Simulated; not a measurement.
# 1T-ZrS2 bilayer (AB) in a perpendicular field

What dipole does a perpendicular field induce in the 1T-ZrS2 bilayer (AB), and does the gap follow? A positive field points along +c.

Program: an electronic-structure code. Level of theory: plane-wave DFT, PBEsol-D3(BJ), built-in PAW, in the first sound run; inputs show where later runs differ. Results are calculated unless marked as measured.

This is a report of a sequence of runs, with most program output left out.

## 1. Starting point

The cell holds 6 atoms: 4 S and 2 Zr. Its edges and angles: a = 3.680 Å, b = 3.680 Å, c = 27.302 Å, α = 90.0°, β = 90.0°, γ = 120.0°. Regions: layer 1: 1T-ZrS2, 3 atoms (2 S and 1 Zr); layer 2: 1T-ZrS2, 3 atoms (2 S and 1 Zr). Vacuum lies along c.

## 2. Relaxation

The starting cell is a guess, so the in-plane lattice and the atoms are relaxed first, with the slab cut off from its images along the normal. The program lengthens the vector along the normal by itself, so c and the volume that it reports differ from the typed ones.

input.yaml

```yaml
crystal:
  lattice:
    - [3.68, 0.0, 0.0]
    - [-1.84, 3.1869734859, 0.0]
    - [0.0, 0.0, 27.3016082603]
  atoms:
    - { symbol: S, position: [0.6666666667, 0.3333333333, 0.3296509097] }
    - { symbol: Zr, position: [0.0, 0.0, 0.3873545457] }
    - { symbol: S, position: [0.3333333333, 0.6666666667, 0.4450581817] }
    - { symbol: S, position: [0.0, 0.0, 0.5549418183] }
    - { symbol: Zr, position: [0.3333333333, 0.6666666667, 0.6126454543] }
    - { symbol: S, position: [0.6666666667, 0.3333333333, 0.6703490903] }
  periodic: [true, true, false]
kpoints:
  mp_grid: { grid: [12, 12, 1] }
hamiltonian:
  xc: pbesol
  dispersion: d3bj
scf:
  occupations: { method: fermi_dirac, width: 0.05 }
  convergence: { dr2_threshold: 1.0e-09 }
relax:
  f_tol: 0.004
  max_steps: 90
  cell: {}
output:
  write_potential: true
  write_density: true
  volumetric_format: npy
```

Command:

```
$ dft run input.yaml --threads 4 --pin off --max-ram 6144MiB --backend cpu --events-out ev --progress --plain --runs-dir out
```

The job ended after 83 s (4 threads of Arm Neoverse N1, shared host; peak memory 0.99 GiB; 5.3 min of CPU time).

The steps of the relaxation:

| step | energy less that of the first step (eV) | largest force component (eV/Å) | volume (Å³) |
| --- | --- | --- | --- |
| 1 | 0.0000 | 1.5750 | 497.31 |
| 2 | -0.4610 | 0.7439 | 484.12 |
| 3 | -0.5589 | 0.3588 | 481.41 |
| 4 | -0.5936 | 0.0829 | 474.22 |
| 5 | -0.5967 | 0.0326 | 475.08 |
| 6 | -0.5972 | 0.0023 | 475.47 |
| 7* | -0.5967 | 0.0024 | 475.47 |

Relaxation steps marked * repeat the geometry before them on a plane-wave basis chosen anew for their cell, so energy and pressure can jump there.

The run keeps the 12 symmetry operations that it works with, so distortions that break them were not tested.

| cell as run | before | after | change |
| --- | --- | --- | --- |
| a (Å) | 3.680 | 3.598 | -2.2 % |
| b (Å) | 3.680 | 3.598 | -2.2 % |

The atoms that moved most (Å, along periodic axes as changes of fractional coordinates times the final cell, across vacuum about the mean position):

| atom | dx | dy | dz | length |
| --- | --- | --- | --- | --- |
| S1 | 0.000 | 0.000 | 0.338 | 0.338 |
| S6 | 0.000 | 0.000 | -0.338 | 0.338 |
| Zr2 | 0.000 | 0.000 | 0.222 | 0.222 |
| Zr5 | 0.000 | 0.000 | -0.222 | 0.222 |
| S4 | 0.000 | 0.000 | -0.103 | 0.103 |
| S3 | 0.000 | 0.000 | 0.103 | 0.103 |

The relaxed structure:

```xyz
6
Lattice="3.5983 0.0000 0.0000 -1.7991 3.1162 0.0000 0.0000 0.0000 42.4032" Properties=species:S:1:pos:R:3
S     1.7991    1.0387    9.3381
Zr    0.0000    0.0000   10.7977
S     0.0000    2.0775   12.2535
S     0.0000    0.0000   15.0481
Zr    0.0000    2.0775   16.5039
S     1.7991    1.0387   17.9635
```

The lattice constant a goes from 3.680 to 3.598 Å.

## 3. Single point, field 0

A sawtooth potential applies the field, turning back in the middle of the vacuum. With the dipole correction the typed value is the field outside the slab. The induced dipole is small, so the SCF threshold is tight.

The cell differs from the one that the last finished run ended in (c 42.403 → 26.625 Å).

input.yaml

```yaml
crystal:
  lattice:
    - [3.5982807871, 0.0, 0.0]
    - [-1.7991403936, 3.1162025716, 0.0]
    - [0.0, 0.0, 26.6253495419]
  atoms:
    - { symbol: S, position: [0.6666666667, 0.3333333333, 0.3380237313] }
    - { symbol: Zr, position: [0.0, 0.0, 0.3928415696] }
    - { symbol: S, position: [0.3333333333, 0.6666666667, 0.4475208653] }
    - { symbol: S, position: [0.0, 0.0, 0.5524791347] }
    - { symbol: Zr, position: [0.3333333333, 0.6666666667, 0.6071584304] }
    - { symbol: S, position: [0.6666666667, 0.3333333333, 0.6619762687] }
kpoints:
  mp_grid: { grid: [18, 18, 1] }
  band_path:
    path: [[0, 0, 0], [0.5, 0, 0], [0.33333333, 0.33333333, 0], [0, 0, 0]]
    npoints: 16
hamiltonian:
  xc: pbesol
  dispersion: d3bj
scf:
  occupations: { method: fermi_dirac, width: 0.05 }
  convergence: { dr2_threshold: 1.0e-10 }
efield:
  axis: 3
  dipole_correction: true
  ramp_position: 0.97
  ramp_width: 0.06
  amplitude: 0
output:
  dos: { projected: true, e_range: [-6, 5] }
  bader: true
  write_potential: true
  write_density: true
  volumetric_format: npy
  elf: true
```

It took 49 s on 4 threads; peak memory 0.74 GiB; 3.1 min of CPU time.

This step gave:

* dipole along the normal: -3.29e-7 e·Å
* gap along the path: 0.7059 eV
* smallest direct gap along the path: 1.563 eV
* ionisation energy, upper face: 6.284 eV
* electron affinity, upper face: 5.578 eV
* gap, the smaller of path and mesh: 0.7059 eV

Running mean over a fixed 2.5 Å (it still follows the layers) of the planar mean; the ramp of the sawtooth is left out. Electron's electrostatic potential energy less the Fermi level against z:

z (Å), electron's electrostatic potential energy less the Fermi level (eV) and a bar from the least value:
```
      3.5       5.95 ##############################
      4.0       5.95 ##############################
      4.5       5.95 ##############################
      5.0       5.95 ##############################
      5.5       5.95 ##############################
      6.0       5.93 ##############################
      6.5       5.86 ##############################
      7.0       5.46 #############################
      7.5       4.00 ##########################
      8.0       1.77 ######################
      8.5      -0.64 #################
      9.0      -3.72 ##########
      9.5      -7.23 ###
     10.0      -8.73 
     10.5      -8.93 
     11.0      -8.66 #
     11.5      -6.77 ####
     12.0      -3.21 ############
     12.5      -0.50 #################
     13.0       0.97 ####################
     13.5       1.11 ####################
     14.0      -0.02 ##################
     14.5      -2.38 #############
     15.0      -5.93 ######
     15.5      -8.44 #
     16.0      -8.91 
     16.5      -8.83 
     17.0      -7.87 ##
     17.5      -4.65 #########
     18.0      -1.30 ###############
     18.5       1.17 ####################
     19.0       3.48 #########################
     19.5       5.22 #############################
     20.0       5.81 ##############################
     20.5       5.92 ##############################
     21.0       5.95 ##############################
     21.5       5.95 ##############################
     22.0       5.95 ##############################
     22.5       5.95 ##############################
     23.0       5.95 ##############################
     23.5       5.95 ##############################
```

The density of states has structure finer than the step of the table below, so its rows give means over 0.2 eV, whole bins alone (the curve runs from -6 to 1.88 eV). Peaks (eV: height): -3.88: 15.8, -3.74: 13.9, -3.66: 11.5, -3.33: 19.7, -2.88: 14.3, -2.80: 22.6, -2.44: 11.9.

Density of states against energy, zero at the Fermi level of the run, which the smearing sets inside the gap; means over each step:

| energy (eV) | density of states (states/eV a cell) |
| --- | --- |
| -5.2 | 0 |
| -5.0 | 0.710 |
| -4.8 | 1.82 |
| -4.6 | 3.07 |
| -4.4 | 4.60 |
| -4.2 | 4.85 |
| -4.0 | 3.23 |
| -3.8 | 11.3 |
| -3.6 | 6.17 |
| -3.4 | 6.53 |
| -3.2 | 6.35 |
| -3.0 | 8.24 |
| -2.8 | 11.8 |
| -2.6 | 4.51 |
| -2.4 | 7.96 |
| -2.2 | 3.06 |
| -2.0 | 5.17 |
| -1.8 | 5.39 |
| -1.6 | 6.11 |
| -1.4 | 7.47 |
| -1.2 | 4.79 |
| -1.0 | 4.61 |
| -0.8 | 1.91 |
| -0.6 | 2.51 |
| -0.4 | 0.273 |
| -0.2 | 0 |
| 0.0 | 0 |
| 0.2 | 0 |
| 0.4 | 0.462 |
| 0.6 | 1.10 |
| 0.8 | 1.85 |
| 1.0 | 2.72 |
| 1.2 | 3.64 |
| 1.4 | 5.26 |
| 1.6 | 3.53 |

Projected DOS per atom over height of the atomic layer and energy from the Fermi level. Layers: S Zr S S Zr S from below.

Ten even steps from '_' (0.00 states/eV) to '@' (1.81 states/eV), each cell a mean:
```
__**____**__
..@@....@@..
__++____++__
__::____::__
____________
____________
..__....__..
::__----__::
++..****..++
%%..%%%%..%%
++..****..++
==::++++::==
%%==++++==%%
@@@@%%%%@@@@
**==++++==**
##++####++##
==--====--==
::==****==::
..::::::::..
____________
____________
____________
```
Columns: height of the atomic layer (Å) from 9 to 17.6 (not evenly spaced); rows upwards: energy from the Fermi level (eV) from -5.96 to 1.87.

The electronic bands at the labelled points (eV, zero at the Fermi level of the run, which the smearing sets inside the gap):

| point | band 21 | band 22 | band 23 | band 24 | band 25 | band 26 | band 27 | band 28 |
| --- | --- | --- | --- | --- | --- | --- | --- | --- |
| Γ | -0.45 | -0.45 | -0.33 | -0.33 | 1.23 | 1.23 | 1.25 | 1.25 |
| halfway | -1.36 | -1.22 | -1.00 | -0.86 | 0.85 | 1.13 | 2.46 | 2.54 |
| M | -1.74 | -1.53 | -1.44 | -1.24 | 0.37 | 0.77 | 3.15 | 3.16 |
| halfway | -2.18 | -2.15 | -1.93 | -1.46 | 1.19 | 1.52 | 2.98 | 3.07 |
| K | -2.35 | -2.33 | -1.78 | -1.78 | 2.06 | 2.06 | 2.66 | 2.80 |
| halfway | -2.12 | -1.93 | -0.99 | -0.90 | 1.56 | 1.66 | 1.82 | 2.11 |
| Γ | -0.45 | -0.45 | -0.33 | -0.33 | 1.23 | 1.23 | 1.25 | 1.25 |

Electrostatic potential energy in the ca plane at fractional y = 0.000, with atoms of Zr and S within 0.2 Å of it. With pseudopotentials it is smooth inside the atoms' cores, unlike the true potential.

Ten even steps from '0' (-39 eV) to '9' (6 eV), each cell a mean:
```
99999999999999999999862000168999972010689999
99999999999999999999875201578999986335888899
99999999999999999999887766788999999888877888
99999999999999999998888888888899999998766778
99999999999999999998888888888899999998766777
99999999999999999999888878888999999988777788
99999999999999999999987434688999998667888889
99999999999999999999873000378999984002788999
99999999999999999999861000168999971120589999
```
Columns run along c (16.0 Å, from fractional 0.06 to 0.67 of the cell; values clipped at the 3rd and 97th percentile), rows up along a (3.6 Å). Atoms in or near the plane, at fractional coordinates: Zr at (0.39, 0.00), S at (0.55, 0.00).

Valence density in the ca plane at fractional y = 0.000, with atoms of Zr and S within 0.2 Å of it. It is the smooth field of the valence electrons, not physical close to the nuclei.

Ten steps, logarithmic in the rise over the least value, from '0' (0.0 e/Å³) to '9' (3.9 e/Å³), each cell a mean:
```
00000000000000000011248999842211357667643222
00000000000000000112346888643221246676543233
00000000000000000123444454444321124455444444
00000000000000000234554333455432112233445555
00000000000000001234554333455432111223345555
00000000000000000134444434444432123344444445
00000000000000000123345676543321235665543333
00000000000000000012347999743211356777643222
00000000000000000011248999852111357647643221
```
Columns run along c (16.0 Å, from fractional 0.06 to 0.67 of the cell), rows up along a (3.6 Å). Atoms in or near the plane, at fractional coordinates: Zr at (0.39, 0.00), S at (0.55, 0.00).

ELF in the ca plane at fractional y = 0.000, with atoms of Zr and S within 0.2 Å of it. It is the smooth field of the valence electrons, not physical close to the nuclei.

Ten even steps from '0' (0.00) to '9' (0.88), each cell a mean:
```
00000000000000000000017858710000599537873100
00000000000000000123323787323310389999741123
00000000000000001357763121257741047887311147
00000000000000013578886313688872002332111258
00000000000000013688987423789873000111012258
00000000000000002478874211478861014664111258
00000000000000000245532454235520169998621135
00000000000000000011115888511100499878862111
00000000000000000000027616720000699205873100
```
Columns run along c (16.0 Å, from fractional 0.06 to 0.67 of the cell), rows up along a (3.6 Å). Atoms in or near the plane, at fractional coordinates: Zr at (0.39, 0.00), S at (0.55, 0.00).

The gap is 0.71 eV, with the valence edge 6.28 eV and the conduction edge 5.58 eV under the upper vacuum level.

## 4. Single point, field 0.1 V/Å

input.yaml: that of step 3 with these lines changed.

```diff
@@ -28,6 +28,4 @@
   ramp_width: 0.06
-  amplitude: 0
+  amplitude: 0.1
 output:
-  dos: { projected: true, e_range: [-6, 5] }
-  bader: true
   write_potential: true
@@ -35,2 +33 @@
   volumetric_format: npy
-  elf: true
```

Run time: 32 s. Hardware: 4 threads; peak memory 0.72 GiB; 2.1 min of CPU time.

The dipole is 0.0598 e·Å, and the gap 0.688 eV.

## 5. Single point, field -0.1 V/Å

input.yaml: that of step 4 with these lines changed.

```diff
@@ -28,3 +28,3 @@
   ramp_width: 0.06
-  amplitude: 0.1
+  amplitude: -0.1
 output:
```

It took 32 s on 4 threads; peak memory 0.72 GiB.

The dipole is -0.0598 e·Å, and the gap 0.688 eV.

## 6. Atoms held, field 0.5 V/Å

input.yaml: that of step 5 with these lines changed.

```diff
@@ -28,3 +28,3 @@
   ramp_width: 0.06
-  amplitude: -0.1
+  amplitude: 0.5
 output:
```

It took 32 s on 4 threads; peak memory 0.73 GiB.

The dipole is 0.300 e·Å, and the gap 0.463 eV.

## 7. Atoms held, field -0.3 V/Å

input.yaml: that of step 6 with these lines changed.

```diff
@@ -28,4 +28,6 @@
   ramp_width: 0.06
-  amplitude: 0.5
+  amplitude: -0.3
 output:
+  dos: { projected: true, e_range: [-6, 5] }
+  bader: true
   write_potential: true
@@ -33 +35,2 @@
   volumetric_format: npy
+  elf: true
```

The job ended after 53 s (4 threads; peak memory 0.74 GiB; 3.5 min of CPU time).

The dipole is -0.179 e·Å, and the gap 0.590 eV.

## 8. Response, atoms held

This step: plane-wave DFT, PBEsol-D3(BJ), built-in PAW; response to a field along the normal, atoms held.

The dipoles give the slope, and the difference of two potentials shows where the field is screened.

Numbers from this step:

```
equivalent conductor thickness p/(ε₀AE) : 9.650 Å
distance between the outer atoms        : 8.625 Å
```

Dipole of the cell against applied field:

| applied field (V/Å) | dipole of the cell (e·Å) |
| --- | --- |
| -0.300 | -0.179 |
| -0.100 | -0.0598 |
| 0.000 | -3.3e-7 |
| 0.100 | 0.0598 |
| 0.500 | 0.300 |

Local field over the applied field, running mean. From the potentials at -0.1 and 0.1 V/Å; running mean over 2.5 Å. The local field over applied field by z:

| z (Å) | local field over applied field |
| --- | --- |
| 4.5 | 0.999 |
| 5.0 | 0.998 |
| 5.5 | 0.993 |
| 6.0 | 0.978 |
| 6.5 | 0.937 |
| 7.0 | 0.842 |
| 7.5 | 0.688 |
| 8.0 | 0.510 |
| 8.5 | 0.333 |
| 9.0 | 0.185 |
| 9.5 | 0.0951 |
| 10.0 | 0.0609 |
| 10.5 | 0.0515 |
| 11.0 | 0.0579 |
| 11.5 | 0.0869 |
| 12.0 | 0.147 |
| 12.5 | 0.218 |
| 13.0 | 0.261 |
| 13.5 | 0.264 |
| 14.0 | 0.233 |
| 14.5 | 0.166 |
| 15.0 | 0.0994 |
| 15.5 | 0.0624 |
| 16.0 | 0.0516 |
| 16.5 | 0.0571 |
| 17.0 | 0.0821 |
| 17.5 | 0.156 |
| 18.0 | 0.292 |
| 18.5 | 0.465 |
| 19.0 | 0.644 |
| 19.5 | 0.809 |
| 20.0 | 0.919 |
| 20.5 | 0.971 |
| 21.0 | 0.991 |
| 21.5 | 0.997 |
| 22.0 | 0.999 |

The induced electron density oscillates, so the rows of the table below give means over windows of 1 Å about each position, cut where the curve ends. Its maxima inside the range that stand out by 2 % of the span (Å: e/Å³ per V/Å): 8.1: 0.00386, 10.9: 5.2e-4, 14.1: 0.00240, 16.6: 5.5e-4. Its minima: 10.1: -5.5e-4, 12.6: -0.00240, 15.7: -5.2e-4, 18.5: -0.00386.

Electrons, planar mean, per unit field. Induced electron density against z; means over each step:

| z (Å) | induced electron density (e/Å³ per V/Å) |
| --- | --- |
| 5 | 1.1e-5 |
| 6 | 1.1e-4 |
| 7 | 9.8e-4 |
| 8 | 0.00325 |
| 9 | 9.7e-4 |
| 10 | -2.4e-4 |
| 11 | 2.4e-4 |
| 12 | -8.7e-4 |
| 13 | -0.00123 |
| 14 | 0.00185 |
| 15 | 2.3e-4 |
| 16 | -1.3e-4 |
| 17 | -3.0e-5 |
| 18 | -0.00206 |
| 19 | -0.00257 |
| 20 | -4.6e-4 |
| 21 | -4.8e-5 |
| 22 | -4.3e-6 |

The smaller of the gaps on the path and on the k-mesh, counted as 0 under 0.03 eV. Table of gap by applied field:

| applied field (V/Å) | gap (eV) |
| --- | --- |
| -0.300 | 0.590 |
| -0.100 | 0.688 |
| 0.000 | 0.706 |
| 0.100 | 0.688 |
| 0.500 | 0.463 |

By hand: between -0.1 and 0.1 V/Å the dipole changes by 0.1196 e·Å, a slope of 0.5980 e·Å²/V. A perfect conductor of thickness t has p = ε₀AEt, so t = 180.95 × 0.5980 / 11.213 = 9.65 Å (e/ε₀ = 180.95 V·Å, A in Å²).

The induced dipole is that of a conductor 9.65 Å thick.

## 9. Field on, atoms free, field 0.1 V/Å

This step: plane-wave DFT, PBEsol-D3(BJ), built-in PAW.

Now the atoms may follow the field. A weak field makes forces of meV/Å to tens of meV/Å, so the force tolerance is set well below the usual one.

input.yaml, the sections that differ from step 7:

```yaml
kpoints:
  mp_grid: { grid: [12, 12, 1] }
efield:
  axis: 3
  dipole_correction: true
  ramp_position: 0.97
  ramp_width: 0.06
  amplitude: 0.1
relax:
  f_tol: 0.001
  max_steps: 60
output:
  write_potential: true
  write_density: true
  volumetric_format: npy
# crystal, hamiltonian, scf: as in step 7
```

Run time: 24 s. Hardware: 4 threads; peak memory 0.6 GiB; 93 s of CPU time.

No atom moved by 0.005 Å in the relaxation.

This step gave:

| Item | Value |
| --- | --- |
| dipole along the normal | 0.06146 e·Å |

The relaxation took 3 steps and lowered the energy by 8.4e-5 eV; the largest force on the free atoms ends at 6.4e-4 eV/Å.

The dipole is 0.0615 e·Å, and the gap on the mesh 0.692 eV.

## 10. Relaxing in the field, field -0.1 V/Å

The opposite sign, again from the field-free geometry; the difference of the two cancels what relaxes without a field.

input.yaml: that of step 9 with these lines changed.

```diff
@@ -25,3 +25,3 @@
   ramp_width: 0.06
-  amplitude: 0.1
+  amplitude: -0.1
 relax:
```

Wall time 24 s (4 threads); peak memory 0.59 GiB.

No atom moved by 0.005 Å in the relaxation.

This step gave:

| Property | Result |
| --- | --- |
| dipole along the normal | -0.06146 e·Å |

The relaxation took 3 steps and lowered the energy by 8.4e-5 eV; the largest force on the free atoms ends at 6.1e-4 eV/Å.

The dipole is -0.0615 e·Å, and the gap on the mesh 0.692 eV.

## 11. Response, atoms relaxed

This step: plane-wave DFT, PBEsol-D3(BJ), built-in PAW; response to a field along the normal, atoms relaxed.

The same analysis on the two relaxed runs holds the ionic part too; their mesh is coarser, so small differences from the held value can come from that.

This step gave:

```yaml
equivalent_conductor_thickness_p_eps_0ae: 9.918 Å
distance_between_the_outer_atoms: 8.626 Å
```

Table of dipole of the cell by applied field:

| applied field (V/Å) | dipole of the cell (e·Å) |
| --- | --- |
| -0.1000 | -0.0615 |
| 0.1000 | 0.0615 |

Local field over the applied field, running mean. From the potentials at -0.1 and 0.1 V/Å; running mean over 2.5 Å. The local field over applied field by z:

z (Å), local field over applied field and a bar from the least value:
```
        5      0.998 ##############################
        6      0.977 #############################
        7      0.809 #########################
        8      0.558 ##################
        9      0.234 #########
       10     -0.103 
       11     -0.108 
       12      0.217 #########
       13      0.276 ##########
       14      0.310 ###########
       15      0.059 #####
       16     -0.096 
       17     -0.034 ##
       18      0.415 ##############
       19      0.651 #####################
       20      0.909 ############################
       21      0.990 ##############################
       22      0.999 ##############################
```

The induced electron density oscillates, so the rows of the table below give means over windows of 2.66 Å about each position, cut where the curve ends. Its maxima inside the range that stand out by 2 % of the span (Å: e/Å³ per V/Å): 8.3: 0.00653, 10.9: 0.0179, 14.1: 0.00475, 16.7: 0.0189. Its minima: 9.9: -0.0188, 12.6: -0.00483, 15.7: -0.0180, 18.3: -0.00645.

Electrons, planar mean, per unit field. Induced electron density against z; means over each step:

z (Å), induced electron density (e/Å³ per V/Å) and a bar from the least value:
```
     5.47     0.0001 #################
     8.13     0.0021 ##############################
    10.79     0.0004 ###################
    13.45    -0.0001 ################
    16.11     0.0000 ################
    18.77    -0.0025 
    21.43    -0.0001 ################
```

The induced dipole is that of a conductor 9.92 Å thick.

(Part 1 of 2 ends here.)

[Logs are printed without paths, hosts, clocks, repeated set-up lines and the standing remarks that a program may print on its own settings, such as how far it seeks lower states.]

[Hosts, paths, dates, database ids (printed as entryN), source tags and the programs' standing remarks are cut or masked in the printed files.]

[Maps of the electrostatic potential energy from the program leave out the sawtooth potential of an applied field or a dipole correction, so their vacuum need not be flat; planar profiles and work functions include it.]
